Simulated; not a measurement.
# A AgCl/BaO heterostructure: alignment and tunnelling, part 2 of 5

Wanted: offsets, T(E) and decay with thickness for AgCl/BaO. The lead is AgCl rock salt(001) and the layer set into it BaO rock salt(001), on a common net of side 3.967 Å (+0.0 % and +0.2 % against typed lattice constants near PBE's). Layer spacings come from each crystal relaxed along the normal on that net, and the joins take the mean spacing. The first steps treat the bulk crystals alone. LDA has lattice constants of its own, so the true strain differs.

LDA DFT, plane waves, PAW files (the session's first sound run).

So far. Step 3 (Band edges, strain 0, crystal AgCl rock salt(001)): The searched edges give 0.422 eV, as on the mesh.

**4. Relaxing along the normal, strain 0.0018, crystal BaO rock salt(001)**

System of this step: BaO. Symmetry: I4/mmm, No. 139, tetragonal system. Conventional cell: a = 3.967 Å, b = 3.967 Å, c = 5.593 Å, α = 90.00°, β = 90.00°, γ = 90.00°. O has 6 Ba at 2.80 to 2.81 Å nearest. Nearest to Ba lie 6 O at 2.80 to 2.81 Å. Farther neighbours and most contacts between anions are not listed.

The crystal is held to the common net and relaxed along the normal.

File input.yaml:

```yaml
crystal:
  lattice:
    - [3.967, 0.0, 0.0]
    - [0.0, 3.967, 0.0]
    - [0.0, 0.0, 5.5928703586]
  atoms:
    - { symbol: O, position: [0.0, 0.0, 0.0] }
    - { symbol: Ba, position: [0.5, 0.5, 0.0] }
    - { symbol: O, position: [0.5, 0.5, 0.5] }
    - { symbol: Ba, position: [0.0, 0.0, 0.5] }
kpoints:
  mp_grid: { grid: [6, 6, 4] }
scf:
  occupations: { method: fixed }
  max_iter: 120
hamiltonian:
  xc: lda
output: {}
relax:
  f_tol: 0.01
  max_steps: 40
  cell: { fix: [a, b, angles] }
```

On the command line:

```
$ dft run input.yaml --threads 8 --pin off --max-ram 20480MiB --backend cpu --events-out ev --progress --plain --runs-dir out
```

Numbers of over 12 decimals in the logs are rounded to 6 here.

Log:

```text
[...]
Crystal: 4 atoms, lattice volume = 88.015 Å³
Basis set: ecut = 420 eV, 1715 PW (Γ)
Bands: 20, of which v1, the nominal top of the filled ones, is band 16 counted from 1 (15 counted from 0)
Symmetry: 32 space group operations
[...]
k-points: 30 of 144
[...]
SCF iter   1: F=—  HF=-12675.077693 eV  |F-HF|=—  |Δ(HF+E_count)|=         —  Δρ=1.51e-2  dr2=2.23e-1  ethr=1.77e-3  ⟨swp⟩=4.8  Hψ=2753  notcnv=0  defer=54
[...]
SCF iter   6: F=-12675.031944 eV  HF=-12675.031944 eV  |F-HF|=1.73e-8  |Δ(HF+E_count)|=   3.89e-7  Δρ=4.90e-6  dr2=1.55e-8  ethr=3.13e-10  ⟨swp⟩=3.9  Hψ=2530  notcnv=0
SCF 1 converged in 6 iterations: F = -12675.031944 eV  dr2 = 1.55e-8
[...]
relax step   1: F+E_penalty+E_count = -12675.03194449 eV  Δ(F+E_penalty+E_count) = +0.000e0 eV  max|allowed force component| = 7.470e-30 eV/Å  Δτ_max = 0.0000 Å  P = -6.430 GPa  Ω = 88.015 Å³  fix = [a, b, alpha, beta, gamma]  reactions: a -6.486, b -6.486 GPa  (6 SCF iters, dr2 threshold 1.00e-7 eV, accepted)
Crystal: 4 atoms, lattice volume = 83.725 Å³
Basis set: ecut = 420 eV, 1625 PW (Γ)
[...]
SCF iter   6: F=-12675.131532 eV  HF=-12675.131532 eV  |F-HF|=1.88e-8  |Δ(HF+E_count)|=   3.30e-8  Δρ=7.26e-6  dr2=3.38e-8  ethr=1.25e-9  ⟨swp⟩=5.4  Hψ=2601  notcnv=0
SCF 2 converged in 6 iterations: F = -12675.131532 eV  dr2 = 3.38e-8
relax step   2: F+E_penalty+E_count = -12675.13153176 eV  Δ(F+E_penalty+E_count) = -9.959e-2 eV  max|allowed force component| = 1.664e-30 eV/Å  Δτ_max = 0.0000 Å  P = -2.736 GPa  Ω = 83.725 Å³  energy of the carried Pulay correction = +1.034e-2 eV  fix = [a, b, alpha, beta, gamma]  reactions: a -4.276, b -4.276 GPa  (6 SCF iters, dr2 threshold 4.00e-7 eV, accepted)
Crystal: 4 atoms, lattice volume = 83.947 Å³
[...]
SCF iter   4: F=-12675.131144 eV  HF=-12675.131144 eV  |F-HF|=1.43e-9  |Δ(HF+E_count)|=   1.25e-6  Δρ=1.43e-5  dr2=1.08e-7  ethr=9.33e-10  ⟨swp⟩=4.1  Hψ=2854  notcnv=0
SCF 3 converged in 4 iterations: F = -12675.131144 eV  dr2 = 1.08e-7
relax step   3: F+E_penalty+E_count = -12675.13114372 eV  Δ(F+E_penalty+E_count) = +3.880e-4 eV  max|allowed force component| = 4.610e-30 eV/Å  Δτ_max = 0.0000 Å  P = -2.974 GPa  Ω = 83.947 Å³  energy of the carried Pulay correction = +9.788e-3 eV  fix = [a, b, alpha, beta, gamma]  reactions: a -4.405, b -4.405 GPa  (4 SCF iters, dr2 threshold 2.98e-7 eV, accepted)
[...]
relax step   4: F+E_penalty+E_count = -12675.13129644 eV  Δ(F+E_penalty+E_count) = -1.527e-4 eV  max|allowed force component| = 1.627e-30 eV/Å  Δτ_max = 0.0000 Å  P = -2.916 GPa  Ω = 83.893 Å³  energy of the carried Pulay correction = +9.922e-3 eV  fix = [a, b, alpha, beta, gamma]  reactions: a -4.373, b -4.373 GPa  (4 SCF iters, dr2 threshold 3.10e-8 eV, accepted)
[...]
relax step   5: F+E_penalty+E_count = -12675.12455231 eV  Δ(F+E_penalty+E_count) = +6.744e-3 eV  max|allowed force component| = 2.736e-30 eV/Å  Δτ_max = 0.0000 Å  P = -3.057 GPa  Ω = 83.893 Å³  fix = [a, b, alpha, beta, gamma]  reactions: a -4.468, b -4.468 GPa  stress off target by 2.35e-1 GPa on what of the cell is left free  SCF on the basis re-selected at this cell (its energy is not comparable with the rows above)  (6 SCF iters)
[...]
relax step   6: F+E_penalty+E_count = -12675.12492163 eV  Δ(F+E_penalty+E_count) = -3.693e-4 eV  max|allowed force component| = 3.895e-30 eV/Å  Δτ_max = 0.0000 Å  P = -2.933 GPa  Ω = 83.777 Å³  energy of the carried Pulay correction = +2.862e-4 eV  fix = [a, b, alpha, beta, gamma]  reactions: a -4.402, b -4.402 GPa  (4 SCF iters, dr2 threshold 1.38e-7 eV, accepted)
[...]
SCF iter   1: F=—  HF=-12675.124657 eV  |F-HF|=—  |Δ(HF+E_count)|=         —  Δρ=1.18e-5  dr2=4.04e-8  ethr=8.73e-7  ⟨swp⟩=2.0  Hψ=4156  notcnv=0  defer=57
eigensolver tolerance schedule: the retry pair's looser diagonalisation over-reported the residual by 6908.38 of it (diagonalisation noise at an unbounded share of the residual, at the tolerance the schedule requests for it); recorded, not acted on — ethr = c·dr2/N_el stays at c = 1.0e-1
[...]
SCF iter   2: F=—  HF=-12675.124658 eV  |F-HF|=—  |Δ(HF+E_count)|=   1.56e-6  Δρ=6.23e-6  dr2=1.57e-8  ethr=1.26e-10  ⟨swp⟩=3.0  Hψ=1298  notcnv=0  defer=39
[...]
SCF iter   6: F=-12675.124658 eV  HF=-12675.124658 eV  |F-HF|=1.09e-11  |Δ(HF+E_count)|=  3.64e-12  Δρ=1.77e-7  dr2=2.00e-11  ethr=1.00e-12  ⟨swp⟩=3.9  Hψ=1747  notcnv=0
SCF 7 converged in 6 iterations: F = -12675.124658 eV  dr2 = 2.00e-11
relax step   7: F+E_penalty+E_count = -12675.12465843 eV  Δ(F+E_penalty+E_count) = +2.632e-4 eV  max|allowed force component| = 3.593e-30 eV/Å  Δτ_max = 0.0000 Å  P = -2.936 GPa  Ω = 83.777 Å³  fix = [a, b, alpha, beta, gamma]  reactions: a -4.404, b -4.404 GPa  stress off target by 1.76e-3 GPa on what of the cell is left free  SCF on the basis re-selected at this cell (its energy is not comparable with the rows above)  (6 SCF iters)
[...]
SCF converged after 6 iterations
Free energy (F): -12675.124658 eV
[...]
Internal energy: -12675.124658 eV  (E = F + TS)
E sigma→0 (E₀):  -12675.124658 eV
Fermi energy:    8.626523 eV
[...]
--- Stress (GPa, compression-positive) ---
       -4.403566       0.000000       0.000000
        0.000000      -4.403566       0.000000
        0.000000       0.000000      -0.001762
  P = ⅓ Tr σ = -2.9363 GPa (-29.363 kbar)
--- Relaxed structure (5 steps of the walk, 5 accepted, 2 SCFs on fresh bases) ---
[...]
cell:  # Å, volume = 83.7770 Å³
    - [3.967, 0, 0.0]
    - [0, 3.967, 0.0]
    - [0.0, 0.0, 5.323538]
  atoms:
    - { symbol: O, position: [0, 0, 0] }
    - { symbol: Ba, position: [0.5, 0.5, 0] }
    - { symbol: O, position: [0.5, 0.5, 0.5] }
    - { symbol: Ba, position: [0, 0, 0.5] }
```

It took 2.4 s on 8 threads of Arm Neoverse V2, shared host; peak memory 0.44 GiB.

Relaxation path:

| step | energy less that of the first step (eV) | largest force component (eV/Å) | pressure (GPa) | volume (Å³) |
| --- | --- | --- | --- | --- |
| 1 | 0.0000 | 0.0000 | -6.43 | 88.02 |
| 2 | -0.0996 | 0.0000 | -2.74 | 83.72 |
| 3 | -0.0992 | 0.0000 | -2.97 | 83.95 |
| 4 | -0.0994 | 0.0000 | -2.92 | 83.89 |
| 5* | -0.0926 | 0.0000 | -3.06 | 83.89 |
| 6 | -0.0930 | 0.0000 | -2.93 | 83.78 |
| 7* | -0.0927 | 0.0000 | -2.94 | 83.78 |

Relaxation steps marked * repeat the geometry before them on a plane-wave basis chosen anew for their cell, so energy and pressure can jump there.

The run keeps the 32 symmetry operations that it works with, so distortions that break them were not tested.

| conventional cell, symmetrised | before | after | change |
| --- | --- | --- | --- |
| a (Å) | 3.967 | 3.967 | +0.0 % |
| b (Å) | 3.967 | 3.967 | +0.0 % |
| c (Å) | 5.593 | 5.324 | -4.8 % |
| volume (Å³/atom) | 22.00 | 20.94 | -4.8 % |

Final coordinates:

```cif
data_structure
_symmetry_space_group_name_H-M 'P 1'
_symmetry_Int_Tables_number 1
_cell_length_a 3.9670
_cell_length_b 3.9670
_cell_length_c 5.3235
_cell_angle_alpha 90.000
_cell_angle_beta 90.000
_cell_angle_gamma 90.000
_cell_volume 83.78
loop_
_atom_site_label
_atom_site_type_symbol
_atom_site_fract_x
_atom_site_fract_y
_atom_site_fract_z
_atom_site_occupancy
O1 O 0.00000 0.00000 0.00000 1
Ba2 Ba 0.50000 0.50000 0.00000 1
O3 O 0.50000 0.50000 0.50000 1
Ba4 Ba 0.00000 0.00000 0.50000 1
```

Numbers from this step:

```
free energy  : -12675.1247 eV
Fermi energy : 8.627 eV
pressure     : -2.936 GPa
```

The cell shrank by 4.8 % in volume.

**5. The bulk crystal and its band edges, strain 0.0018, crystal BaO rock salt(001)**

The band edges of the next crystal.

File input.yaml:

```yaml
crystal:
  lattice:
    - [3.967, 0.0, 0.0]
    - [0.0, 3.967, 0.0]
    - [0.0, 0.0, 5.3235381057]
  atoms:
    - { symbol: O, position: [0.0, 0.0, 0.0] }
    - { symbol: Ba, position: [0.5, 0.5, 0.0] }
    - { symbol: O, position: [0.5, 0.5, 0.5] }
    - { symbol: Ba, position: [0.0, 0.0, 0.5] }
kpoints:
  mp_grid: { grid: [6, 6, 6] }
  band_path: { path: [VBM, CBM], npoints: 24 }
scf:
  occupations: { method: fixed }
  max_iter: 120
hamiltonian:
  xc: lda
output:
  eigenvalues: true
checkpoint:
  write: BaO.run
  compress: false
  write_wavefunctions: false
```

Log:

```text
[...]
Crystal: 4 atoms, lattice volume = 83.777 Å³
Basis set: ecut = 420 eV, 1625 PW (Γ)
Bands: 20, of which v1, the nominal top of the filled ones, is band 16 counted from 1 (15 counted from 0)
Symmetry: 32 space group operations
[...]
k-points: 40 of 216
[...]
SCF iter   1: F=—  HF=-12675.169735 eV  |F-HF|=—  |Δ(HF+E_count)|=         —  Δρ=1.51e-2  dr2=2.10e-1  ethr=1.77e-3  ⟨swp⟩=4.8  Hψ=3754  notcnv=0  defer=71
[...]
SCF iter   6: F=-12675.125732 eV  HF=-12675.125732 eV  |F-HF|=1.59e-8  |Δ(HF+E_count)|=   2.84e-7  Δρ=4.62e-6  dr2=1.38e-8  ethr=3.13e-10  ⟨swp⟩=5.5  Hψ=3553  notcnv=0
SCF 1 converged in 6 iterations: F = -12675.125732 eV  dr2 = 1.38e-8
[...]
SCF converged after 6 iterations
Free energy (F): -12675.125732 eV
[...]
Internal energy: -12675.125732 eV  (E = F + TS)
E sigma→0 (E₀):  -12675.125732 eV
Fermi energy:    8.625814 eV
[...]
--- Band table (eV; the first three rows and the last of 40) ---
  k-point 0: bands = [... 12 lower, 8.0763, 8.0871, 8.0871, 8.6258, 10.1296, 11.7326, 12.9535, 12.9535]
  k-point 1: bands = [... 12 lower, 7.7742, 8.0403, 8.0403, 8.2406, 10.2522, 12.0308, 12.8429, 13.2659]
  k-point 2: bands = [... 12 lower, 7.7655, 7.7655, 7.9296, 7.9296, 10.6160, 11.9860, 12.6066, 13.9628]
  k-point 39: bands = [... 12 lower, 7.9770, 7.9770, 7.9770, 7.9770, 13.0990, 13.0990, 13.0990, 13.0990]
```

It took 1.4 s on 8 threads; peak memory 0.42 GiB; 8.7 s of CPU time.

This step gave:

- free energy: -12675.1257 eV
- Fermi energy: 8.626 eV
- gap on the k-mesh: 1.504 eV
- gap on path: 1.504 eV, by band count; negative where bands overlap
- edge places on path: 0, 0 1/A along the path

Levels at VBM (eV): -0.83, -0.83, -0.55, -0.54, -0.54, 0.00, 1.50, 3.11, 4.33, 4.33.

The searched edges give 1.50 eV, as on the mesh.

**6. T(E) of the stack, stack AgCl 7 / BaO 1, barrier thickness 2.61 Å**

This step: LDA DFT, plane waves, PAW files; ballistic transmission by layer matching, the first crystal as both leads.

System of this step: AgCl (7) / BaO (1). The cell holds 16 atoms: 7 Cl, 7 Ag, 1 O and 1 Ba. Cell: a = 3.967 Å, b = 3.967 Å, c = 20.539 Å, α = 90.0°, β = 90.0°, γ = 90.0°. Regions: 0: AgCl, 14 atoms (7 Cl and 7 Ag); 1: BaO, 2 atoms (1 O and 1 Ba). The structure's axis is c.

The layer is set into the first crystal, whose middle serves as both leads. T(E) is solved over a window about the lead's gap, at the wavevectors (0, 0) and (0, 0.5).

File input.yaml:

```yaml
crystal:
  lattice:
    - [3.967, 0.0, 0.0]
    - [0.0, 3.967, 0.0]
    - [0.0, 0.0, 20.5391795034]
  atoms:
    - { symbol: Cl, position: [0.0, 0.0, 0.0] }
    - { symbol: Ag, position: [0.5, 0.5, 0.0] }
    - { symbol: Cl, position: [0.5, 0.5, 0.1243436126] }
    - { symbol: Ag, position: [0.0, 0.0, 0.1243436126] }
    - { symbol: Cl, position: [0.0, 0.0, 0.2486872251] }
    - { symbol: Ag, position: [0.5, 0.5, 0.2486872251] }
    - { symbol: Cl, position: [0.5, 0.5, 0.3730308377] }
    - { symbol: Ag, position: [0.0, 0.0, 0.3730308377] }
    - { symbol: Cl, position: [0.0, 0.0, 0.4973744503] }
    - { symbol: Ag, position: [0.5, 0.5, 0.4973744503] }
    - { symbol: Cl, position: [0.5, 0.5, 0.6217180628] }
    - { symbol: Ag, position: [0.0, 0.0, 0.6217180628] }
    - { symbol: Cl, position: [0.0, 0.0, 0.7460616754] }
    - { symbol: Ag, position: [0.5, 0.5, 0.7460616754] }
    - { symbol: O, position: [0.5, 0.5, 0.8730308377] }
    - { symbol: Ba, position: [0.0, 0.0, 0.8730308377] }
kpoints:
  mp_grid: { grid: [6, 6, 1] }
scf:
  occupations: { method: fermi_dirac, width: 0.02585 }
  max_iter: 120
hamiltonian:
  xc: lda
output:
  eigenvalues: true
  transmission:
    leads: [[6, 8]]
    kpoints: [[0.0, 0.0], [0.0, 0.5]]
    e_range: [-1.71, 2.19]
    de: 0.05
  write_potential: true
  write_density: true
  volumetric_format: npy
```

Log:

```text
[...]
Crystal: 16 atoms, lattice volume = 323.227 Å³
Basis set: ecut = 420 eV, 6341 PW (Γ)
Bands: 119, of which v1, the nominal top of the filled ones, is band 99 counted from 1 (98 counted from 0)
Symmetry: 16 space group operations
[...]
k-points: 10 of 36
[...]
SCF iter   1: F=—  HF=-65856.856398 eV  |F-HF|=—  |Δ(HF+E_count)|=         —  Δρ=1.25e-2  dr2=5.15e-1  ethr=1.77e-3  ⟨swp⟩=6.4  Hψ=4643  notcnv=0  defer=14
[...]
SCF iter   9: F=-65856.711874 eV  HF=-65856.711874 eV  |F-HF|=1.14e-8  |Δ(HF+E_count)|=   2.63e-8  Δρ=2.30e-6  dr2=2.48e-8  ethr=5.05e-11  ⟨swp⟩=10.9  Hψ=5029  notcnv=0
SCF 1 converged in 9 iterations: F = -65856.711874 eV  dr2 = 2.48e-8
[...]
transmission: 15 of 54 steps passed
transmission: 26 of 54 steps passed
[...]
transmission: 54 of 54 steps passed
SCF converged after 9 iterations
Free energy (F): -65856.711874 eV
[...]
Internal energy: -65856.711841 eV  (E = F + TS)
E sigma→0 (E₀):  -65856.711857 eV
Entropy (-TS):   -0.000032 eV (-0.002 meV/atom)
Fermi energy:    9.324186 eV
[...]
--- Band table (eV; the first three rows and the last of 10) ---
  k-point 0: bands = [... 95 lower, 7.2252, 7.6712, 8.9121, 8.9121, 9.4943, 10.4532, 10.8505, 11.0611, ... 16 higher]
  k-point 1: bands = [... 95 lower, 7.8434, 8.1667, 8.5217, 8.6733, 10.2685, 10.9831, 11.1868, 11.5359, ... 16 higher]
  k-point 2: bands = [... 95 lower, 8.2656, 8.3162, 8.5009, 8.8546, 11.7880, 12.0417, 12.0548, 12.5679, ... 16 higher]
  k-point 9: bands = [... 95 lower, 7.3860, 7.9266, 9.0868, 9.0868, 10.6874, 11.0543, 11.6992, 11.7406, ... 16 higher]
--- Transmission ---
  basis      : 137 plane waves across, 27 finite elements along
  points     : 2, as listed
  energies   : 79 from -1.710000 to 2.190000 eV about the Fermi level, 0.050000 eV apart; the leads are filled to 0.000000 eV, and channels, transmission and decay are at -0.010000 eV
  crystal 0  : Cl1Ag1, at the sites [6, 8], period 2.5539 Å, over 17.88 Å; its Hamiltonian steps by up to 3.2 meV
    offset         : up to 0.0000 Å between an atom of the period and one for which it stands
    channels       : 0.000000e0 a spin
    conductance    : none, the energies end too early or step too widely for 300 K: set another output.transmission.e_range or a lower de, or, where they end at an eighth of basis.ecutwfc, a higher one
    slowest decay  : 0.0750 /Å at (0.0000, 0.0000)
  junction   : crystal 0 to crystal 0, 8.24 to 26.23 Å
    transmission   : 0.000000e0 a spin
[...]
```

Run time: 8.3 s. Hardware: 8 threads; peak memory 1.7 GiB; 59 s of CPU time.

This step gave:

```yaml
free_energy: -65856.7119 eV
fermi_energy: 9.324 eV
potential_step_in_the_lower_lead: 3.2 meV
slowest_decay_in_the_lead_at_its_filling_level: 0.075 Å⁻¹
```

One spin. The transmission, mean over the listed wavevectors by energy, zero at the Fermi level:

energy (eV), transmission, mean over the listed wavevectors and a bar:
```
   -1.610      0.651 ###########################
   -1.560      0.736 ##############################
   -1.410      0.580 ########################
   -1.210      0.590 ########################
   -1.010      0.617 #########################
   -0.910      0.710 #############################
   -0.810      0.549 ######################
   -0.610      0.482 ####################
   -0.410      0.277 ###########
   -0.210      0.000 
   -0.010      0.000 
    0.190      0.366 ###############
    0.390      0.490 ####################
    0.490      0.500 ####################
    0.590      0.497 ####################
    0.790      0.469 ###################
    0.990      0.415 #################
    1.190      0.331 #############
    1.390      0.318 #############
    1.590      0.488 ####################
    1.790      0.547 ######################
    1.990      0.575 #######################
```

Lower lead, k parallel (0, 0); values up to 1.5 1/Å, a degenerate pair printed once or twice; energies at which all values exceed this have no row. Table of Im kz of the slowest decaying states by energy, zero at the Fermi level:

| energy (eV) | decay 1 (Å⁻¹) | decay 2 (Å⁻¹) | decay 3 (Å⁻¹) | decay 4 (Å⁻¹) |
| --- | --- | --- | --- | --- |
| -1.5100 | 0.288 | 0.353 | 0.441 | 1.11 |
| -1.2600 | 0.261 | 0.401 | 0.486 | 1.17 |
| -1.0100 | 0.236 | 0.434 | 0.521 | 1.23 |
| -0.7600 | 0.209 | 0.457 | 0.551 | 1.29 |
| -0.5100 | 0.177 | 0.473 | 0.575 | 1.33 |
| -0.2600 | 0.137 | 0.484 | 0.595 | 1.37 |
| -0.0100 | 0.0750 | 0.490 | 0.611 | 1.40 |
| 0.2400 | 0.491 | 0.625 | 1.43 | 1.50 |
| 0.4900 | 0.371 | 0.606 | 0.637 | 1.46 |
| 0.7400 | 0.290 | 0.646 | 0.670 | 1.49 |
| 0.9900 | 0.215 | 0.653 | 0.714 | 1.48 |
| 1.2400 | 0.119 | 0.659 | 0.748 | 1.48 |
| 1.4900 | 0.663 | 0.776 | 1.47 | - |
| 1.7400 | 0.665 | 0.799 | 1.46 | - |
| 1.9900 | 0.666 | 0.818 | 1.45 | - |

Lower lead, k parallel (0, 0). Re kz of states that move upwards against energy, zero at the Fermi level:

| energy (eV) | channel 1 (Å⁻¹) | channel 2 (Å⁻¹) |
| --- | --- | --- |
| -1.71 | - | - |
| -1.61 | - | - |
| -1.51 | - | - |
| -1.41 | - | - |
| -1.31 | - | - |
| -1.16 | - | - |
| -1.06 | - | - |
| -0.96 | - | - |
| -0.86 | - | - |
| -0.76 | - | - |
| -0.66 | - | - |
| -0.56 | - | - |
| -0.46 | - | - |
| -0.36 | - | - |
| -0.21 | - | - |
| -0.11 | - | - |
| -0.01 | - | - |
| 0.09 | - | - |
| 0.19 | 0.0742 | - |
| 0.29 | 0.106 | - |
| 0.39 | 0.131 | - |
| 0.49 | 0.152 | - |
| 0.59 | 0.172 | - |
| 0.69 | 0.189 | - |
| 0.84 | 0.214 | - |
| 0.94 | 0.229 | - |
| 1.04 | 0.244 | - |
| 1.14 | 0.258 | - |
| 1.24 | 0.272 | - |
| 1.34 | 0.286 | - |
| 1.44 | -1.13 | 0.299 |
| 1.54 | -1.08 | 0.312 |
| 1.64 | -1.05 | 0.325 |
| 1.79 | -1.01 | 0.345 |
| 1.89 | -0.984 | 0.357 |
| 1.99 | -0.962 | 0.370 |
| 2.09 | -0.942 | 0.383 |
| 2.19 | -0.923 | 0.395 |

Lower lead, k parallel (0, 0.5); values up to 1.5 1/Å, a degenerate pair printed once or twice; energies at which all values exceed this have no row. Im kz of the slowest decaying states against energy, zero at the Fermi level:

| energy (eV) | decay 1 (Å⁻¹) | decay 2 (Å⁻¹) | decay 3 (Å⁻¹) | decay 4 (Å⁻¹) |
| --- | --- | --- | --- | --- |
| -1.610 | 0.478 | 0.645 | 1.28 | 1.38 |
| -1.410 | 0.502 | 0.503 | 1.35 | 1.40 |
| -1.210 | 0.329 | 0.523 | 1.41 | 1.42 |
| -1.010 | 0.540 | 1.43 | 1.44 | 1.50 |
| -0.810 | 0.215 | 0.553 | 1.45 | 1.47 |
| -0.610 | 0.359 | 0.565 | 1.45 | 1.46 |
| -0.410 | 0.427 | 0.574 | 1.42 | 1.47 |
| -0.210 | 0.103 | 0.470 | 0.583 | 1.39 |
| -0.010 | 0.165 | 0.501 | 0.590 | 1.37 |
| 0.190 | 0.206 | 0.523 | 0.596 | 1.34 |
| 0.390 | 0.238 | 0.540 | 0.603 | 1.31 |
| 0.590 | 0.263 | 0.553 | 0.610 | 1.27 |
| 0.790 | 0.283 | 0.563 | 0.618 | 1.24 |
| 0.990 | 0.298 | 0.571 | 0.627 | 1.20 |
| 1.190 | 0.309 | 0.576 | 0.640 | 1.16 |
| 1.390 | 0.316 | 0.579 | 0.657 | 1.12 |
| 1.590 | 0.317 | 0.581 | 0.679 | 1.07 |
| 1.790 | 0.314 | 0.581 | 0.708 | 1.01 |
| 1.990 | 0.306 | 0.580 | 0.746 | 0.946 |

At the listed wavevectors the lead's channels close after -0.36 eV and open again at +0.14 eV (grid energies). At +0.34 eV, 0.2 eV over the upper of these grid energies, the mean transmission is 0.48, and at -0.56 eV it is 0.45. In the worse lead the potential repeats within 3.2 meV, which the program lets pass.

[end of part 2 of 5]

[Logs are printed without paths, hosts, clocks, repeated set-up lines and the standing remarks that a program may print on its own settings, such as how far it seeks lower states.]

[Hosts, paths, dates, database ids (printed as entryN), source tags and the programs' standing remarks are cut or masked in the printed files.]
